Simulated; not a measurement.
# 1T-HfS2 monolayer in a perpendicular field

What dipole does a perpendicular field induce in the 1T-HfS2 monolayer, and does the gap follow? A positive field points along +c.

Program: an electronic-structure code. Level of theory: plane-wave DFT, RPBE-D3(BJ), built-in PAW, in the first sound run; inputs show where later runs differ. Results are calculated unless marked as measured.

### 1. The starting structure

The cell holds 3 atoms: 2 S and 1 Hf. Its edges and angles: a = 3.640 Å, b = 3.640 Å, c = 21.212 Å, α = 90.0°, β = 90.0°, γ = 120.0°. Vacuum lies along c.

### 2. Relaxation

The starting cell is a guess, so the in-plane lattice and the atoms are relaxed first, with the slab cut off from its images along the normal. The program lengthens the vector along the normal by itself, so c and the volume that it reports differ from the typed ones.

input.yaml reads:

```yaml
crystal:
  lattice:
    - [3.64, 0.0, 0.0]
    - [-1.82, 3.1523324698, 0.0]
    - [0.0, 0.0, 21.2121591907]
  atoms:
    - { symbol: S, position: [0.6666666667, 0.3333333333, 0.4242849546] }
    - { symbol: Hf, position: [0.0, 0.0, 0.5] }
    - { symbol: S, position: [0.3333333333, 0.6666666667, 0.5757150454] }
  periodic: [true, true, false]
kpoints:
  mp_grid: { grid: [12, 12, 1] }
hamiltonian:
  xc: rpbe
  dispersion: d3bj
scf:
  occupations: { method: fermi_dirac, width: 0.05 }
  convergence: { dr2_threshold: 1.0e-09 }
relax:
  f_tol: 0.004
  max_steps: 90
  cell: {}
output:
  write_potential: true
  write_density: true
  volumetric_format: npy
```

Started as:

```bash
> dft run input.yaml --threads 2 --pin off --max-ram 3072MiB --backend cpu --events-out ev --progress --plain --runs-dir out
```

Numbers of over 12 decimals in the logs are rounded to 6 here.

Output:

```text
Warning: crystal.periodic: the lattice vector that does not repeat stood 0.000° off the slab's normal, 21.212 Å along it as the deck builds it. The run solves the slab on a vector along the normal, 30.224 Å long, with every atom where it was (on the deck's vector they left 18.00 Å outside them, and the widest stretch free of ions among them is 1.61 Å). A fractional position that the run reports is one of the run's ce [...]
Warning: relax.cell: scf.convergence.dr2_threshold = 1e-9 eV is looser than the 1.71859545553e-10 eV advised for a relaxation that steers and ends on the stress (1e-10 eV for each atom of the cell: 3, times the square of relax.cell.stress_2d_tol = 0.05 N/m over 13.2 Å (the atoms' height at the walk's start and 5 Å past either face), 3.784e-2 GPa, over a crystal's default 0.05). What an SCF threshold leaves in a stress goes as its square root, and in the free energy as the threshold itself, and one threshold admits the most on a small cell: [figures from the program's tests cut] Set scf.convergence.dr2_threshold to 1.71859545553e-10 eV or tighter. [rest of the remark cut]
crystal.periodic: the lattice vector that does not repeat stood 0.000° off the slab's normal, 21.212 Å along it as the deck builds it. The run solves the slab on a vector along the normal, 30.224 Å long, with every atom where it was (on the deck's vector they left 18.00 Å outside them, and the widest stretch free of ions among them is 1.61 Å). A fractional position that the run reports is one of the run's cell, which [...]
Engine: dft, aarch64-unknown-linux-gnu
Pseudopotentials: kind: paw
Pseudopotential: S, paw, valence charge 6, recommended cutoff 420 eV (normal), S.paw
Pseudopotential: Hf, paw, valence charge 26, recommended cutoff 420 eV (normal), Hf.paw
Functional definition: RPBE
  parameter kappa = 0.804
  parameter beta = 0.066725
  exchange = rpbe_x(kappa = kappa, mu = beta*pi^2/3)
  correlation = pbe_c(beta = beta)
Crystal: 3 atoms, lattice volume = 346.809 Å³
Basis set: ecut = 420 eV, 6653 PW (Γ), exchange–correlation on 50×50×432 points (8 copies of the dense FFT grid, shifted against one another)
Bands: 23, of which v1, the nominal top of the filled ones, is band 19 counted from 1 (18 counted from 0)
Symmetry: 12 space group operations
Space group: P-3m1 (ITA 164), of the structure as read, at distance tolerance 7.0e-5 Å
k-points: 19 of 144
Non-local potential: S, projectors of the file, l = 0: 2, l = 1: 2, l = 2: 2
Non-local potential: Hf, projectors of the file, l = 0: 3, l = 1: 2, l = 2: 2, l = 3: 3
PAW form: soft (Blöchl's): semilocal exchange-correlation on the pseudo side does not see the compensation charge
PAW frozen core: S, regenerated for the run's functional, and the local potential with it (the file was generated under x = pbe(κ = 0.804, μ = 0.219515), c = pbe(β = 0.066725))
PAW frozen core: Hf, regenerated for the run's functional, and the local potential with it (the file was generated under x = pbe(κ = 0.804, μ = 0.219515), c = pbe(β = 0.066725))
PAW one-centre angular grid: S, 110 points (default); XC on 64 Gauss nodes
PAW one-centre angular grid: Hf, 590 points (default); XC on 64 Gauss nodes
Initial density: superposition of atomic densities (neutral atoms: chi_scale 0, normalization atom), corrected by the library's trained network
Initial wavefunctions: pseudopotential atomic-orbital guess
Functional: x = rpbe, c = pbe(β = 0.066725)
SCF iter   1: F=—  HF=-17553.569097 eV  |F-HF|=—  |Δ(HF+E_count)|=         —  Δρ=1.25e-3  dr2=1.17e-2  ethr=1.77e-3  ⟨swp⟩=12.1  Hψ=3026  notcnv=0
preconditioner: auto → Resta (q_TF=auto, 1.887 Å⁻¹)  ε∞=1.9  [insulator: Δε(μ)=0.913 eV  Ē_g=11.577 eV  σ=0.050 eV  W_gap=1.00  n_scr=18 (ndim 8)  ℏωp=10.9 eV  f_vac=0.777  D(μ)=0.00/eV (n_scr^D=0)  ε∞_Penn≈1.9  vacuum switching on, ρ_ref=9.7e-3 e/Å³]
SCF iter   2: F=—  HF=-17553.570868 eV  |F-HF|=—  |Δ(HF+E_count)|=   1.77e-3  Δρ=8.48e-4  dr2=3.86e-3  ethr=3.09e-5  ⟨swp⟩=3.1  Hψ=1206  notcnv=0
SCF iter   3: F=—  HF=-17553.570760 eV  |F-HF|=—  |Δ(HF+E_count)|=   1.08e-4  Δρ=4.50e-4  dr2=5.65e-4  ethr=1.02e-5  ⟨swp⟩=2.9  Hψ=685  notcnv=0
SCF iter   4: F=—  HF=-17553.571327 eV  |F-HF|=—  |Δ(HF+E_count)|=   5.67e-4  Δρ=1.29e-4  dr2=3.59e-5  ethr=1.49e-6  ⟨swp⟩=2.8  Hψ=815  notcnv=0
SCF iter   5: F=—  HF=-17553.571431 eV  |F-HF|=—  |Δ(HF+E_count)|=   1.04e-4  Δρ=3.25e-5  dr2=2.53e-6  ethr=9.46e-8  ⟨swp⟩=3.1  Hψ=1002  notcnv=0
SCF iter   6: F=—  HF=-17553.571519 eV  |F-HF|=—  |Δ(HF+E_count)|=   8.86e-5  Δρ=1.18e-5  dr2=4.05e-7  ethr=6.67e-9  ⟨swp⟩=3.3  Hψ=1033  notcnv=0
SCF iter   7: F=—  HF=-17553.571520 eV  |F-HF|=—  |Δ(HF+E_count)|=   6.35e-7  Δρ=2.90e-6  dr2=2.78e-8  ethr=1.07e-9  ⟨swp⟩=2.9  Hψ=858  notcnv=0
SCF iter   8: F=—  HF=-17553.571520 eV  |F-HF|=—  |Δ(HF+E_count)|=   2.59e-8  Δρ=1.53e-6  dr2=6.76e-9  ethr=7.30e-11  ⟨swp⟩=3.2  Hψ=889  notcnv=0
SCF iter   9: F=-17553.571520 eV  HF=-17553.571520 eV  |F-HF|=4.73e-11  |Δ(HF+E_count)|=   5.39e-9  Δρ=3.64e-7  dr2=3.21e-10  ethr=2.63e-12  ⟨swp⟩=10.4  Hψ=3998  notcnv=0
SCF 1 converged in 9 iterations: F = -17553.571520 eV  dr2 = 3.21e-10
  greatest PAW one-centre occupation: 0.999 electrons in one spin orbital (limit 2), on the Hf atom at site 1 (counted from 0), in its partial waves of l = 0
relax step   1: F+E_penalty+E_count = -17553.57152008 eV  Δ(F+E_penalty+E_count) = +0.000e0 eV  max|allowed force component| = 2.239e0 eV/Å  Δτ_max = 0.0000 Å  P = -9.193 N/m  Ω = 346.809 Å³  fix = [c, alpha, beta]  reactions: c +0.000 N/m  (9 SCF iters, accepted)
Crystal: 3 atoms, lattice volume = 338.713 Å³
Basis set: ecut = 420 eV, 6521 PW (Γ), exchange–correlation on 50×50×432 points (8 copies of the dense FFT grid, shifted against one another)
Initial density: handed on by an earlier stage of this run
Initial wavefunctions: those handed on with the density
iter 1 solved again at ethr=8.91e-4 eV; its pass at ethr=3.10e-3 eV (dr2=3.39e-1 eV) is discarded
SCF iter   1: F=—  HF=-17554.189820 eV  |F-HF|=—  |Δ(HF+E_count)|=         —  Δρ=5.54e-3  dr2=4.07e-1  ethr=8.91e-4  ⟨swp⟩=2.1  Hψ=3582  notcnv=0
eigensolver tolerance schedule calibrated: the retry pair's looser diagonalisation under-reported the residual by θ = 0.17 (0.31/decade); ethr = c·dr2/N_el runs at the constant in force after the calibration composes with the one it found (an armed cap, an earlier calibration), c = 1.0e-2
[...]
iter 1 solved again at ethr=3.51e-5 eV; its pass at ethr=3.10e-3 eV (dr2=1.33e-2 eV) is discarded
SCF iter   1: F=—  HF=-17554.204699 eV  |F-HF|=—  |Δ(HF+E_count)|=         —  Δρ=1.63e-3  dr2=1.54e-2  ethr=3.51e-5  ⟨swp⟩=3.8  Hψ=4085  notcnv=0
preconditioner: auto → Resta (q_TF=auto, 1.913 Å⁻¹)  ε∞=1.9  [insulator: Δε(μ)=0.926 eV  Ē_g=11.881 eV  σ=0.050 eV  W_gap=1.00  n_scr=18 (ndim 8)  ℏωp=11.4 eV  f_vac=0.783  D(μ)=0.00/eV (n_scr^D=0)  ε∞_Penn≈1.9  vacuum switching on, ρ_ref=1.0e-2 e/Å³]
SCF iter   2: F=—  HF=-17554.201479 eV  |F-HF|=—  |Δ(HF+E_count)|=   3.22e-3  Δρ=8.63e-4  dr2=3.35e-3  ethr=3.51e-5  ⟨swp⟩=2.3  Hψ=651  notcnv=0
SCF iter   3: F=—  HF=-17554.201093 eV  |F-HF|=—  |Δ(HF+E_count)|=   3.86e-4  Δρ=4.08e-4  dr2=8.87e-4  ethr=8.81e-6  ⟨swp⟩=2.9  Hψ=801  notcnv=0
SCF iter   4: F=—  HF=-17554.200995 eV  |F-HF|=—  |Δ(HF+E_count)|=   9.79e-5  Δρ=1.15e-4  dr2=4.47e-5  ethr=2.33e-6  ⟨swp⟩=3.6  Hψ=986  notcnv=0
SCF iter   5: F=—  HF=-17554.201002 eV  |F-HF|=—  |Δ(HF+E_count)|=   7.06e-6  Δρ=3.71e-5  dr2=3.02e-6  ethr=1.18e-7  ⟨swp⟩=3.0  Hψ=1000  notcnv=0
SCF iter   6: F=—  HF=-17554.201088 eV  |F-HF|=—  |Δ(HF+E_count)|=   8.62e-5  Δρ=1.49e-5  dr2=4.72e-7  ethr=7.95e-9  ⟨swp⟩=3.2  Hψ=1043  notcnv=0
SCF iter   7: F=—  HF=-17554.201089 eV  |F-HF|=—  |Δ(HF+E_count)|=   4.64e-7  Δρ=2.66e-6  dr2=1.57e-8  ethr=1.24e-9  ⟨swp⟩=3.2  Hψ=928  notcnv=0
SCF iter   8: F=-17554.201089 eV  HF=-17554.201089 eV  |F-HF|=1.08e-9  |Δ(HF+E_count)|=   3.13e-8  Δρ=5.15e-7  dr2=4.56e-10  ethr=2.63e-12  ⟨swp⟩=10.5  Hψ=4495  notcnv=0
SCF 3 converged in 8 iterations: F = -17554.201089 eV  dr2 = 4.56e-10
relax step   3: F+E_penalty+E_count = -17554.20108887 eV  Δ(F+E_penalty+E_count) = -1.031e-1 eV  max|allowed force component| = 1.265e-1 eV/Å  Δτ_max = 0.0558 Å  P = -0.842 N/m  Ω = 319.544 Å³  energy of the carried Pulay correction = +8.170e-4 eV  fix = [c, alpha, beta]  reactions: c +0.000 N/m  (8 SCF iters, accepted)
[...]
relax step   4: F+E_penalty+E_count = -17554.21036593 eV  Δ(F+E_penalty+E_count) = -9.277e-3 eV  max|allowed force component| = 4.439e-2 eV/Å  Δτ_max = 0.0316 Å  P = +0.095 N/m  Ω = 311.563 Å³  energy of the carried Pulay correction = +1.069e-3 eV  fix = [c, alpha, beta]  reactions: c +0.000 N/m  (8 SCF iters, accepted)
[...]
relax step   5: F+E_penalty+E_count = -17554.21069455 eV  Δ(F+E_penalty+E_count) = -3.286e-4 eV  max|allowed force component| = 5.310e-3 eV/Å  Δτ_max = 0.0062 Å  P = +0.009 N/m  Ω = 312.711 Å³  energy of the carried Pulay correction = +1.032e-3 eV  fix = [c, alpha, beta]  reactions: c +0.000 N/m  (7 SCF iters, accepted)
[...]
relax step   6: F+E_penalty+E_count = -17554.21069746 eV  Δ(F+E_penalty+E_count) = -2.906e-6 eV  max|allowed force component| = 1.189e-4 eV/Å  Δτ_max = 0.0004 Å  P = +0.002 N/m  Ω = 312.683 Å³  energy of the carried Pulay correction = +1.033e-3 eV  fix = [c, alpha, beta]  reactions: c +0.000 N/m  (4 SCF iters, accepted)
Basis set: ecut = 420 eV, 6083 PW (Γ), exchange–correlation on 48×48×432 points (8 copies of the dense FFT grid, shifted against one another)
Initial wavefunctions: pseudopotential atomic-orbital guess (no wavefunctions were taken with the density)
iter 1 solved again at ethr=1.86e-7 eV; its pass at ethr=3.10e-3 eV (dr2=7.06e-5 eV) is discarded
SCF iter   1: F=—  HF=-17554.209619 eV  |F-HF|=—  |Δ(HF+E_count)|=         —  Δρ=3.73e-5  dr2=5.49e-7  ethr=1.86e-7  ⟨swp⟩=5.7  Hψ=5462  notcnv=0
SCF iter   2: F=—  HF=-17554.209638 eV  |F-HF|=—  |Δ(HF+E_count)|=   1.83e-5  Δρ=3.01e-5  dr2=1.53e-6  ethr=1.45e-9  ⟨swp⟩=4.1  Hψ=1308  notcnv=0
SCF iter   3: F=—  HF=-17554.209638 eV  |F-HF|=—  |Δ(HF+E_count)|=   8.18e-8  Δρ=1.34e-5  dr2=2.40e-7  ethr=1.45e-9  ⟨swp⟩=2.7  Hψ=868  notcnv=0
SCF iter   4: F=—  HF=-17554.209638 eV  |F-HF|=—  |Δ(HF+E_count)|=   1.57e-7  Δρ=6.27e-6  dr2=1.06e-7  ethr=6.32e-10  ⟨swp⟩=3.5  Hψ=979  notcnv=0
SCF iter   5: F=—  HF=-17554.209638 eV  |F-HF|=—  |Δ(HF+E_count)|=   2.38e-8  Δρ=1.94e-6  dr2=3.46e-9  ethr=2.78e-10  ⟨swp⟩=3.4  Hψ=913  notcnv=0
SCF iter   6: F=-17554.209638 eV  HF=-17554.209638 eV  |F-HF|=4.00e-10  |Δ(HF+E_count)|=   6.01e-9  Δρ=3.86e-7  dr2=1.01e-10  ethr=2.63e-12  ⟨swp⟩=16.4  Hψ=4356  notcnv=0
SCF 7 converged in 6 iterations: F = -17554.209638 eV  dr2 = 1.01e-10
relax step   7: F+E_penalty+E_count = -17554.20963775 eV  Δ(F+E_penalty+E_count) = +1.060e-3 eV  max|allowed force component| = 5.421e-4 eV/Å  Δτ_max = 0.0000 Å  P = +0.001 N/m  Ω = 312.683 Å³  fix = [c, alpha, beta]  reactions: c +0.000 N/m  stress off target by 1.05e-3 N/m on what of the cell is left free  SCF on the basis re-selected at this cell (its energy is not comparable with the rows above)  (6 SCF iters)
basis re-selected at this cell: Δ(F+E_penalty+E_count) = +1.060e-3 eV, ΔP = -0.001 N/m vs the last step (what re-selecting the basis moved, of the pressure what is left beyond the Pulay correction that the steps carried, after the strain that the cell walked since its last selection, with what the two solves' SCF thresholds leave and, on support functions, any second-order correction that the steps lacked; it is no measure of the basis error at this ecutwfc). The dense FFT grid was sized anew with the basis: this SCF ran on 24×24×216 points, the steps before it on 25×25×216, so part of this shift can come from that change (see relax.cell in the input reference). [rest of the remark cut]
SCF converged after 6 iterations
Free energy (F): -17554.209638 eV
Harris-Foulkes:  -17554.209638 eV  (|F-HF|=4.00e-10)
Internal energy: -17554.209609 eV  (E = F + TS)
E sigma→0 (E₀):  -17554.209624 eV
Entropy (-TS):   -0.000028 eV (-0.009 meV/atom)
Fermi energy:    -5.534833 eV
--- Per-component energies (eV) ---
  E_band       = -776.798963
  E_kinetic    = 640.131048
  E_local      = -87467.243945  (includes V_loc(G=0)·N_el)
  E_nonlocal   = -1188.608235
  E_hartree    = 43133.817688
  E_xc         = -497.059158
  E_vxc        = -443.281404  (∫ρ·V_xc dr)
  E_paw        = -8147.064443  (= ΣΔE_a)
  E_vpaw       = 1414.568006  (= ΣTr[D̂ρ^β])
  E_aug_tail   = 0.000002  (compensation charges beyond the density's cutoff)
  E_ewald      = 35976.971295
  E_disp       = -4.894747  (pairwise vdW)
  E_core_change = -0.259113  (= ΣΔE_core)
  E_smearing   = -0.000028  (= −TS)
  E_closure    = 0.000000  (closes the sum)
  Σ components = -17554.209638   (vs F -17554.209638, Δ=0.00e0)
--- Forces (eV/Å), atoms counted from 1 ---
  atom   1  S      0.00000000    -0.00000000    -0.00054208
  atom   2  Hf     0.00000000     0.00000000     0.00000000
  atom   3  S      0.00000000     0.00000000     0.00054208
  max |Σ_I F_I| component: 1.39e-17 eV/Å
--- 2D stress c σ (N/m, compression-positive) ---
        0.001054       0.000000       0.000000
        0.000000       0.001054      -0.000000
        0.000000      -0.000000       0.000000
  P = ½ c Tr σ = 0.0011 N/m
--- Band table (eV; the first three rows and the last of 19) ---
  k-point 0: bands = [... 15 lower, -8.6055, -7.3238, -5.8721, -5.8721, -3.8628, -3.8628, -3.4967, -0.6735]
  k-point 1: bands = [... 15 lower, -8.5606, -7.0804, -6.4717, -6.1154, -3.8787, -3.5659, -3.3094, -0.6931]
  k-point 2: bands = [... 15 lower, -8.4608, -7.6342, -6.8089, -6.5493, -4.1593, -2.9818, -2.8738, -1.0089]
  k-point 18: bands = [... 15 lower, -9.8438, -8.2488, -8.2488, -8.1099, -2.7809, -2.3653, -2.3653, 0.2533]
  the weakly bound empty levels are not read free of the cell's end (no_gap_told)
--- Relaxed structure (6 steps of the walk, 6 accepted, 1 SCFs on fresh bases) ---
  F+E_penalty+E_count = -17554.20963775 eV   max|allowed force component| = 5.421e-4 eV/Å   (the final SCF, on the basis selected at the relaxed cell)
  cell:  # Å, volume = 312.6828 Å³
    - [3.456276, 0.0, 0]
    - [-1.728138, 2.993223, 0]
    - [0, 0, 30.224318]
  atoms:
    - { symbol: S, position: [0.666667, 0.333333, 0.301517] }
    - { symbol: Hf, position: [0, 0, 0.350912] }
    - { symbol: S, position: [0.333333, 0.666667, 0.400307] }
```

It took 81 s on 2 threads of Arm Neoverse N1, shared host; peak memory 0.6 GiB.

Step by step:

| step | energy less that of the first step (eV) | largest force component (eV/Å) | volume (Å³) |
| --- | --- | --- | --- |
| 1 | 0.0000 | 2.2389 | 346.81 |
| 2 | -0.5265 | 0.2155 | 338.71 |
| 3 | -0.6296 | 0.1265 | 319.54 |
| 4 | -0.6388 | 0.0444 | 311.56 |
| 5 | -0.6392 | 0.0053 | 312.71 |
| 6 | -0.6392 | 0.0001 | 312.68 |
| 7* | -0.6381 | 0.0005 | 312.68 |

Relaxation steps marked * repeat the geometry before them on a plane-wave basis chosen anew for their cell, so energy and pressure can jump there.

The run keeps the 12 symmetry operations that it works with, so distortions that break them were not tested.

| cell as run | before | after | change |
| --- | --- | --- | --- |
| a (Å) | 3.640 | 3.456 | -5.0 % |
| b (Å) | 3.640 | 3.456 | -5.0 % |

The atoms that moved most (Å, along periodic axes as changes of fractional coordinates times the final cell, across vacuum about the mean position):

| atom | dx | dy | dz | length |
| --- | --- | --- | --- | --- |
| S3 | 0.000 | 0.000 | -0.113 | 0.113 |
| S1 | 0.000 | 0.000 | 0.113 | 0.113 |

The relaxed structure:

```cif
data_structure
_symmetry_space_group_name_H-M 'P 1'
_symmetry_Int_Tables_number 1
_cell_length_a 3.4563
_cell_length_b 3.4563
_cell_length_c 30.2243
_cell_angle_alpha 90.000
_cell_angle_beta 90.000
_cell_angle_gamma 120.000
_cell_volume 312.68
loop_
_atom_site_label
_atom_site_type_symbol
_atom_site_fract_x
_atom_site_fract_y
_atom_site_fract_z
_atom_site_occupancy
S1 S 0.66667 0.33333 0.30152 1
Hf2 Hf 0.00000 0.00000 0.35091 1
S3 S 0.33333 0.66667 0.40031 1
```

The lattice constant a goes from 3.640 to 3.456 Å.

[end of part 1 of 4]

[Logs are printed without paths, hosts, clocks, repeated set-up lines and the standing remarks that a program may print on its own settings, such as how far it seeks lower states.]

[Hosts, paths, dates, database ids (printed as entryN), source tags and the programs' standing remarks are cut or masked in the printed files.]

[Maps of the electrostatic potential energy from the program leave out the sawtooth potential of an applied field or a dipole correction, so their vacuum need not be flat; planar profiles and work functions include it.]
